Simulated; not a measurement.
# I on Pd(100): change of the work function, part 2 of 5

Wanted: Δφ(θ) for I/Pd(100), starting from the top site.

Plane-wave DFT, PBE, built-in PAW.

So far, work function, upper face (eV): step 2 (the clean slab) 5.10.

## Step 3: Adsorbate added, k-mesh 6×6×1, coverage 0.25 ML

System of this step: Pd16I (I/Pd(100)). The cell holds 17 atoms: 16 Pd and 1 I. Its edges and angles: a = 5.501 Å, b = 5.501 Å, c = 26.851 Å, α = 90.0°, β = 90.0°, γ = 90.0°. Vacuum lies along c.

The clean slab as it ended is repeated in the plane and the adsorbate is set on one face; the cell's size fixes the coverage, and the k-mesh shrinks with it to keep the sampling density about even. Adsorbate and upper layers relax, since the dipole depends on the height.

input.yaml

```yaml
crystal:
  lattice:
    - [5.5012907576, 0.0, 0.0]
    - [0.0, 5.5012907576, 0.0]
    - [0.0, 0.0, 26.8512539652]
  atoms:
    - { symbol: Pd, position: [0.25, 0.25, 0.3351798769] }
    - { symbol: Pd, position: [0.0, 0.0, 0.4076159726] }
    - { symbol: Pd, position: [0.25, 0.25, 0.4822850972] }
    - { symbol: Pd, position: [0.0, 0.0, 0.5561101163] }
    - { symbol: Pd, position: [0.25, 0.75, 0.3351798769] }
    - { symbol: Pd, position: [0.0, 0.5, 0.4076159726] }
    - { symbol: Pd, position: [0.25, 0.75, 0.4822850972] }
    - { symbol: Pd, position: [0.0, 0.5, 0.5561101163] }
    - { symbol: Pd, position: [0.75, 0.25, 0.3351798769] }
    - { symbol: Pd, position: [0.5, 0.0, 0.4076159726] }
    - { symbol: Pd, position: [0.75, 0.25, 0.4822850972] }
    - { symbol: Pd, position: [0.5, 0.0, 0.5561101163] }
    - { symbol: Pd, position: [0.75, 0.75, 0.3351798769] }
    - { symbol: Pd, position: [0.5, 0.5, 0.4076159726] }
    - { symbol: Pd, position: [0.75, 0.75, 0.4822850972] }
    - { symbol: Pd, position: [0.5, 0.5, 0.5561101163] }
    - { symbol: I, position: [0.0, 0.0, 0.6648201231] }
kpoints:
  mp_grid: { grid: [6, 6, 1] }
hamiltonian:
  xc: pbe
scf:
  occupations: { method: fermi_dirac, width: 0.1 }
  convergence: { dr2_threshold: 1.0e-08 }
efield:
  axis: 3
  dipole_correction: true
  ramp_position: 0.97
  ramp_width: 0.06
relax:
  f_tol: 0.02
  max_steps: 60
  constraints: [{ sites: [0, 1, 4, 5, 8, 9, 12, 13] }]
output:
  bader: true
  dos: { projected: true, e_range: [-8, 4] }
  write_potential: true
  write_density: true
  volumetric_format: npy
  elf: true
```

Command:

```
> dft run input.yaml --threads 4 --pin off --max-ram 12288MiB --backend cpu --events-out ev --progress --plain --runs-dir out
```

Numbers of over 12 decimals in the logs are rounded to 6 here.

Output:

```text
[...]
Crystal: 17 atoms, lattice volume = 812.632 Å³
Basis set: ecut = 420 eV, 15821 PW (Γ), exchange–correlation on 80×80×360 points (8 copies of the dense FFT grid, shifted against one another)
Bands: 183, of which v1, the nominal top of the filled ones, is band 153 counted from 1 (152 counted from 0)
Symmetry: 8 space group operations
[...]
k-points: 10 of 36
[...]
SCF iter   1: F=—  HF=-119074.004100 eV  |F-HF|=—  |Δ(HF+E_count)|=         —  Δρ=7.29e-3  dr2=2.94e0  ethr=1.77e-3  p=-0.125 e·Å  D=-2.79e-2 V/Å  ΔV_dip=0.75 eV  dr2_dipole=1.04e-1  V_vac-E_F(+/−)=5.58/4.83 eV  ⟨swp⟩=7.6  Hψ=7985  notcnv=0  defer=93
[...]
SCF iter  13: F=-119073.888009 eV  HF=-119073.888009 eV  |F-HF|=4.93e-9  |Δ(HF+E_count)|=   1.72e-8  Δρ=4.72e-7  dr2=5.71e-9  ethr=3.28e-12  p=-0.158 e·Å  D=-3.52e-2 V/Å  ΔV_dip=0.95 eV  dr2_dipole=3.92e-11  V_vac-E_F(+/−)=6.05/5.11 eV  ⟨swp⟩=17.6  Hψ=14195  notcnv=0
SCF 1 converged in 13 iterations: F = -119073.888009 eV  dr2 = 5.71e-9
[...]
relax step   1: F+E_penalty+E_count = -119073.88800908 eV  Δ(F+E_penalty+E_count) = +0.000e0 eV  max|allowed force component| = 1.647e0 eV/Å  Δτ_max = 0.0000 Å  (13 SCF iters, accepted)
[...]
SCF iter  12: F=-119074.195009 eV  HF=-119074.195009 eV  |F-HF|=7.28e-9  |Δ(HF+E_count)|=   3.95e-8  Δρ=5.23e-7  dr2=4.28e-9  ethr=3.28e-12  p=-0.107 e·Å  D=-2.38e-2 V/Å  ΔV_dip=0.64 eV  dr2_dipole=2.87e-11  V_vac-E_F(+/−)=5.75/5.11 eV  ⟨swp⟩=13.7  Hψ=13254  notcnv=0
SCF 2 converged in 12 iterations: F = -119074.195009 eV  dr2 = 4.28e-9
relax step   2: F+E_penalty+E_count = -119074.19500900 eV  Δ(F+E_penalty+E_count) = -3.070e-1 eV  max|allowed force component| = 1.241e0 eV/Å  Δτ_max = 0.1947 Å  (12 SCF iters, accepted)
SCF iter   1: F=—  HF=-119074.363265 eV  |F-HF|=—  |Δ(HF+E_count)|=         —  Δρ=4.76e-3  dr2=9.61e-1  ethr=2.45e-3  p=-0.107 e·Å  D=-2.38e-2 V/Å  ΔV_dip=0.64 eV  dr2_dipole=3.54e-1  V_vac-E_F(+/−)=5.74/5.10 eV  ⟨swp⟩=4.7  Hψ=3966  notcnv=0  defer=132
[...]
SCF iter  12: F=-119074.310724 eV  HF=-119074.310724 eV  |F-HF|=9.30e-9  |Δ(HF+E_count)|=   5.33e-8  Δρ=7.54e-7  dr2=8.20e-9  ethr=3.28e-12  p=-0.050 e·Å  D=-1.12e-2 V/Å  ΔV_dip=0.30 eV  dr2_dipole=1.35e-10  V_vac-E_F(+/−)=5.41/5.11 eV  ⟨swp⟩=13.6  Hψ=12838  notcnv=0
SCF 3 converged in 12 iterations: F = -119074.310724 eV  dr2 = 8.20e-9
relax step   3: F+E_penalty+E_count = -119074.31072440 eV  Δ(F+E_penalty+E_count) = -1.157e-1 eV  max|allowed force component| = 9.345e-1 eV/Å  Δτ_max = 0.1948 Å  (12 SCF iters, accepted)
[...]
relax step   4: F+E_penalty+E_count = -119074.33933061 eV  Δ(F+E_penalty+E_count) = -2.861e-2 eV  max|allowed force component| = 4.212e-1 eV/Å  Δτ_max = 0.1593 Å  (12 SCF iters, accepted)
[...]
relax step   5: F+E_penalty+E_count = -119074.34894583 eV  Δ(F+E_penalty+E_count) = -9.615e-3 eV  max|allowed force component| = 3.620e-2 eV/Å  Δτ_max = 0.0453 Å  (11 SCF iters, accepted)
SCF iter   1: F=—  HF=-119074.349493 eV  |F-HF|=—  |Δ(HF+E_count)|=         —  Δρ=2.87e-4  dr2=1.43e-3  ethr=2.56e-6  p=-0.046 e·Å  D=-1.04e-2 V/Å  ΔV_dip=0.28 eV  dr2_dipole=5.28e-5  V_vac-E_F(+/−)=5.38/5.10 eV  ⟨swp⟩=3.0  Hψ=3185  notcnv=0  defer=58
[...]
SCF iter   9: F=-119074.349094 eV  HF=-119074.349094 eV  |F-HF|=7.84e-9  |Δ(HF+E_count)|=   2.85e-8  Δρ=3.88e-7  dr2=2.84e-9  ethr=3.28e-12  p=-0.048 e·Å  D=-1.06e-2 V/Å  ΔV_dip=0.28 eV  dr2_dipole=1.47e-10  V_vac-E_F(+/−)=5.39/5.10 eV  ⟨swp⟩=11.9  Hψ=11806  notcnv=0
SCF 6 converged in 9 iterations: F = -119074.349094 eV  dr2 = 2.84e-9
relax step   6: F+E_penalty+E_count = -119074.34909360 eV  Δ(F+E_penalty+E_count) = -1.478e-4 eV  max|allowed force component| = 6.090e-3 eV/Å  Δτ_max = 0.0060 Å  (9 SCF iters, accepted)
NSCF: frozen V_eff on 10 k-points
[...]
WARN: The output density's exchange-correlation potential varies sharply where the density is thin. Do not read a vacuum level from v_tot or v_xc, or from such a field of the output density. On a cell that repeats whose density bears no net charge and no dipole along the vacuum's axis use v_es (v_loc + v_h of the components); under efield.dipole_correction with no amplitude use v_es + v_field, which holds any externa [...]
SCF converged after 9 iterations
Free energy (F): -119074.349094 eV
[...]
Internal energy: -119073.293823 eV  (E = F + TS)
E sigma→0 (E₀):  -119073.821458 eV
Entropy (-TS):   -1.055270 eV (-62.075 meV/atom)
Fermi energy:    2.563182 eV
Dipole field:    D = -0.010615 V/Å  (p = -0.047672 e·Å, saw-weighted, corrected)
Work function:   Φ+ = 5.3878 eV   Φ− = 5.1027 eV
[...]
--- Forces (eV/Å), atoms counted from 1 ---
  atom   1  Pd    -0.00106346    -0.00106346    -0.19205143
  atom   2  Pd    -0.00000000     0.00000000     0.28388308
  atom   3  Pd     0.00109723     0.00109723    -0.00340281
  atom   4  Pd    -0.00000000     0.00000000     0.00596930
  atom   5  Pd    -0.00106346     0.00106346    -0.19205143
  atom   6  Pd     0.00000000     0.00000000     0.20875280
  atom   7  Pd     0.00109723    -0.00109723    -0.00340281
  atom   8  Pd     0.00000000     0.00000000     0.00399760
  atom   9  Pd     0.00106346    -0.00106346    -0.19205143
  atom  10  Pd    -0.00000000     0.00000000     0.20875280
  atom  11  Pd    -0.00109723     0.00109723    -0.00340281
  atom  12  Pd    -0.00000000     0.00000000     0.00399760
  atom  13  Pd     0.00106346     0.00106346    -0.19205143
  atom  14  Pd     0.00000000     0.00000000     0.07352936
  atom  15  Pd    -0.00109723    -0.00109723    -0.00340281
  atom  16  Pd     0.00000000     0.00000000    -0.00097763
  atom  17  I      0.00000000     0.00000000    -0.00608983
  max |Σ_I F_I| component: 1.93e-6 eV/Å
--- Band table (eV; the first three rows and the last of 10) ---
  k-point 0: bands = [... 149 lower, 2.6259, 2.6448, 2.6448, 2.9073, 2.9294, 3.1790, 3.2087, 4.1088, ... 26 higher]
  k-point 1: bands = [... 149 lower, 2.4848, 2.6806, 2.6951, 2.7134, 2.9052, 2.9855, 2.9918, 3.1552, ... 26 higher]
  k-point 2: bands = [... 149 lower, 2.4472, 2.4845, 2.5094, 2.5327, 2.5354, 2.6745, 2.6746, 2.6963, ... 26 higher]
  k-point 9: bands = [... 149 lower, 2.0242, 2.2568, 2.2568, 2.4327, 2.5147, 2.5225, 2.5403, 2.5403, ... 26 higher]
--- Relaxed structure (6 steps of the walk, 6 accepted, 0 SCFs on fresh bases) ---
  F+E_penalty+E_count = -119074.34909360 eV   max|allowed force component| = 6.090e-3 eV/Å
  atoms:
    - { symbol: Pd, position: [0.25, 0.25, 0.3351798769] }
    - { symbol: Pd, position: [0.0, 0.0, 0.407616] }
    - { symbol: Pd, position: [0.250809, 0.250809, 0.482295] }
    - { symbol: Pd, position: [0, 0.0, 0.554515] }
    - { symbol: Pd, position: [0.25, 0.75, 0.3351798769] }
    - { symbol: Pd, position: [0.0, 0.5, 0.407616] }
    - { symbol: Pd, position: [0.250809, 0.749191, 0.482295] }
    - { symbol: Pd, position: [0, 0.5, 0.558829] }
    - { symbol: Pd, position: [0.75, 0.25, 0.3351798769] }
    - { symbol: Pd, position: [0.5, 0.0, 0.407616] }
    - { symbol: Pd, position: [0.749191, 0.250809, 0.482295] }
    - { symbol: Pd, position: [0.5, 0.0, 0.558829] }
    - { symbol: Pd, position: [0.75, 0.75, 0.3351798769] }
    - { symbol: Pd, position: [0.5, 0.5, 0.407616] }
    - { symbol: Pd, position: [0.749191, 0.749191, 0.482295] }
    - { symbol: Pd, position: [0.5, 0.5, 0.556110] }
    - { symbol: I, position: [0, 0.0, 0.648319] }
--- Bader charges: 17 sites ---
  site symbol  charge [e]  shift [e]
     0     Pd     -0.0271     0.0000
     1     Pd      0.0299     0.0000
     2     Pd      0.0153     0.0000
     3     Pd     -0.0291     0.0021
     4     Pd     -0.0271     0.0000
     5     Pd      0.0305     0.0000
     6     Pd      0.0153     0.0000
     7     Pd      0.0428     0.0000
     8     Pd     -0.0271     0.0000
     9     Pd      0.0305     0.0000
    10     Pd      0.0153     0.0000
    11     Pd      0.0428     0.0000
    12     Pd     -0.0271     0.0000
    13     Pd      0.0284     0.0000
    14     Pd      0.0153     0.0000
    15     Pd      0.0034     0.0000
    16      I     -0.1319     0.0022
  estimated error of the sums over rays = 5.4e-4 e
```

Elapsed: 5.2 min, on 4 threads of Arm Neoverse V1, shared host; peak memory 3.6 GiB; 21 min of CPU time.

Relaxation path:

```csv
step,energy less that of the first step (eV),largest force component (eV/Å)
1,0.0000,1.6471
2,-0.3070,1.2415
3,-0.4227,0.9345
4,-0.4513,0.4212
5,-0.4609,0.0362
6,-0.4611,0.0061
```

The run keeps the 8 symmetry operations that it works with, so distortions that break them were not tested.

The atoms that moved most (Å):

```csv
atom,dx,dy,dz,length
I17,0.000,0.000,-0.443,0.443
Pd8,0.000,0.000,0.073,0.073
Pd12,0.000,0.000,0.073,0.073
Pd4,0.000,0.000,-0.043,0.043
Pd11,-0.004,0.004,0.000,0.006
Pd15,-0.004,-0.004,0.000,0.006
Pd3,0.004,0.004,0.000,0.006
Pd7,0.004,-0.004,0.000,0.006
```

The relaxed structure:

```xyz
17
Lattice="5.5013 0.0000 0.0000 0.0000 5.5013 0.0000 0.0000 0.0000 26.8513" Properties=species:S:1:pos:R:3
Pd    1.3753    1.3753    9.0000
Pd    0.0000    0.0000   10.9450
Pd    1.3798    1.3798   12.9502
Pd    0.0000    0.0000   14.8894
Pd    1.3753    4.1260    9.0000
Pd    0.0000    2.7506   10.9450
Pd    1.3798    4.1215   12.9502
Pd    0.0000    2.7506   15.0053
Pd    4.1260    1.3753    9.0000
Pd    2.7506    0.0000   10.9450
Pd    4.1215    1.3798   12.9502
Pd    2.7506    0.0000   15.0053
Pd    4.1260    4.1260    9.0000
Pd    2.7506    2.7506   10.9450
Pd    4.1215    4.1215   12.9502
Pd    2.7506    2.7506   14.9322
I     0.0000    0.0000   17.4082
```

This step gave:

```
energy at zero smearing        : -119073.8215 eV
work function, upper face      : 5.388 eV
work function, lower face      : 5.103 eV
dipole along the normal        : -0.04767 e·Å
step between the vacuum levels : 0.2850 eV
```

Running mean over 1.945 Å of the planar mean; the ramp of the sawtooth is left out. Electron's electrostatic potential energy less the Fermi level against z:

```csv
z (Å),electron's electrostatic potential energy less the Fermi level (eV)
3.5,5.10
4.0,5.10
4.5,5.10
5.0,5.10
5.5,5.09
6.0,5.06
6.5,4.95
7.0,4.54
7.5,2.71
8.0,-1.67
8.5,-6.21
9.0,-8.07
9.5,-8.39
10.0,-8.45
10.5,-8.49
11.0,-8.47
11.5,-8.17
12.0,-7.99
12.5,-8.23
13.0,-8.40
13.5,-8.08
14.0,-7.83
14.5,-8.02
15.0,-7.95
15.5,-6.06
16.0,-1.99
16.5,1.56
17.0,2.58
17.5,2.70
18.0,3.33
18.5,4.05
19.0,4.77
19.5,5.24
20.0,5.36
20.5,5.38
21.0,5.39
21.5,5.39
22.0,5.39
22.5,5.39
23.0,5.39
23.5,5.39
```

The density of states has structure finer than the step of the table below, so its rows give means over 0.25 eV, whole bins alone (the curve runs from -8 to 1.98 eV). Peaks (eV: height): -2.320: 56.9, -2.110: 53.6, -1.620: 57.6, -1.470: 58.2, -0.900: 51.8, -0.330: 48.1, -0.030: 112.

Table of density of states by energy, zero at the Fermi level; means over each step:

```csv
energy (eV),density of states (states/eV a cell)
-6.75,0
-6.50,0.0230
-6.25,1.05
-6.00,1.15
-5.75,1.34
-5.50,1.46
-5.25,1.77
-5.00,4.22
-4.75,17.1
-4.50,26.6
-4.25,31.5
-4.00,32.0
-3.75,30.9
-3.50,29.3
-3.25,27.6
-3.00,28.2
-2.75,31.8
-2.50,31.7
-2.25,43.7
-2.00,29.7
-1.75,34.5
-1.50,45.1
-1.25,29.1
-1.00,39.0
-0.75,38.4
-0.50,40.5
-0.25,40.9
0.00,44.5
0.25,11.0
0.50,4.52
0.75,4.69
1.00,5.78
1.25,3.65
1.50,4.50
1.75,4.52
```

Projected DOS per atom over height of the atomic layer and energy from the Fermi level. Layers: Pd4 Pd4 Pd4 Pd4 I from below.

Values in states/eV, 22 rows by 5 columns, each cell a mean:
```
0.03 0.04 0.04 0.04 0.10
0.04 0.05 0.05 0.05 0.08
0.07 0.09 0.10 0.11 0.21
0.35 0.22 0.24 0.39 0.29
1.90 2.25 2.26 1.69 0.76
2.58 1.97 1.95 2.74 1.23
2.85 1.83 1.65 2.70 1.39
2.53 1.63 1.77 2.44 1.70
2.42 1.09 1.39 2.15 1.43
2.45 2.53 2.56 2.05 1.08
1.73 1.82 2.08 1.67 1.48
1.42 1.46 1.47 1.76 1.05
1.62 1.95 1.78 2.18 1.12
1.19 2.51 2.29 1.16 0.54
0.58 2.15 1.97 0.57 0.35
0.05 0.17 0.18 0.06 0.10
0.02 0.02 0.02 0.02 0.02
0.01 0.01 0.01 0.01 0.02
0.00 0.00 0.00 0.00 0.01
0.00 0.00 0.00 0.00 0.00
0.00 0.00 0.00 0.00 0.00
0.00 0.00 0.00 0.00 0.00
```
Columns: height of the atomic layer (Å) from 9 to 17.4 (not evenly spaced); rows upwards: energy from the Fermi level (eV) from -7.96 to 1.95.

Valence density in the ca plane at fractional y = 0.000, with atoms of Pd and I within 0.2 Å of it. It is the smooth field of the valence electrons, not physical close to the nuclei.

Ten steps, logarithmic in the rise over the least value, from '0' (0 e/Å³) to '9' (16 e/Å³), each cell a mean:
```
00112479974111124799743479963100000000000000
01111257752111113576522346642100000000000000
11111223322112112233211223321000000000000000
11221122221122211222111111110000000000000000
11111223322111111233210000000000000000000000
01111257752111112467631000000000000000000000
00112479974111113799851000000000000000000000
00112489984211113799852000000000000000000000
01111368863111113688741000000000000000000000
11111235532111112355421000000000000000000000
11221122221122211222210011100000000000000000
11221122221122211222211122221000000000000000
11111245542111112455322234432100000000000000
01111368863111123788632368853100000000000000
00112489984211124899743489973100000000000000
```
Columns run along c (16.0 Å, from fractional 0.31 to 0.90 of the cell), rows up along a (5.5 Å). Atoms in or near the plane, at fractional coordinates: Pd at (0.41, 0.00), Pd at (0.55, 0.00), Pd at (0.41, 0.50), Pd at (0.56, 0.50), I at (0.65, 0.00).

Electrostatic potential energy in the ca plane at fractional y = 0.000, with atoms of Pd and I within 0.2 Å of it. With pseudopotentials it is smooth inside the atoms' cores, unlike the true potential.

Ten even steps from '0' (-54 eV) to '9' (8 eV), each cell a mean:
```
99999720027999996100278679966899999999999999
99999853358999998533688766668999999999999999
99999987789999999877899877789999999999999999
99999999999999999999999999999999999999999999
99999987789999999877899999999999999999999999
99999853358999998633489999999999999999999999
99999720027999997300169999999999999999999999
99999610016999997200158999999999999999999999
99999731137999998411379999999999999999999999
99999975579999999765789999999999999999999999
99999998899999999988999999999999999999999999
99999998899999999988999988899999999999999999
99999875578999998755799866678999999999999999
99999731137999997311478668867999999999999999
99999610016999995100167689976899999999999999
```
Columns run along c (16.0 Å, from fractional 0.31 to 0.90 of the cell; values clipped at the 3rd and 97th percentile), rows up along a (5.5 Å). Atoms in or near the plane, at fractional coordinates: Pd at (0.41, 0.00), Pd at (0.55, 0.00), Pd at (0.41, 0.50), Pd at (0.56, 0.50), I at (0.65, 0.00).

ELF in the ca plane at fractional y = 0.000, with atoms of Pd and I within 0.2 Å of it. It is the smooth field of the valence electrons, not physical close to the nuclei.

Ten even steps from '0' (0.00) to '9' (0.79), each cell a mean:
```
11222465564222213655635642368863100000000000
12222246642222222556425776689862000000000000
22222223322222222233224788999852000000000000
22222222222222222222212479998631000000000000
22222223322222222233211136776420000000000000
12222246642222222456531001222100000000000000
11222465564221123655652100000000000000000000
11222464464211123643652100000000000000000000
12222356653222223566641000110000000000000000
22222234432222222344321124554210000000000000
22222222222222222222211368997531000000000000
22222222222222222222223689999742000000000000
22222234432222222344325777889852000000000000
12222356653222223666535754478863100000000000
11222464464222213644536634368863100000000000
```
Columns run along c (16.0 Å, from fractional 0.31 to 0.90 of the cell), rows up along a (5.5 Å). Atoms in or near the plane, at fractional coordinates: Pd at (0.41, 0.00), Pd at (0.55, 0.00), Pd at (0.41, 0.50), Pd at (0.56, 0.50), I at (0.65, 0.00).

The relaxation took 6 steps and lowered the energy by 0.46 eV; the largest force on the free atoms ends at 0.0061 eV/Å.

By hand: a sheet of dipoles makes a step −p/(ε₀A) in the electron's potential. With e/ε₀ = 180.95 V·Å, p = -0.04767 e·Å and A = 30.26 Å², that is −180.95 × (-0.04767) / 30.26 = +0.285 eV, and the two vacuum levels of the run differ by +0.285 eV.

The covered face has 5.39 eV, +0.28 eV against the clean one; the bare back face has moved by +0.00 eV, a measure of how thin the slab is.

(Part 2 of 5 ends here.)

[Logs are printed without paths, hosts, clocks, repeated set-up lines and the standing remarks that a program may print on its own settings, such as how far it seeks lower states.]

[Hosts, paths, dates, database ids (printed as entryN), source tags and the programs' standing remarks are cut or masked in the printed files.]

[Maps of the electrostatic potential energy from the program leave out the sawtooth potential of an applied field or a dipole correction, so their vacuum need not be flat; planar profiles and work functions include it.]

[The density of states shown here was stored with 400 of the rows of the run's finer table, so its peaks can read low, often by over a quarter, or be missed, and its means over a window can be off by a tenth or more.]
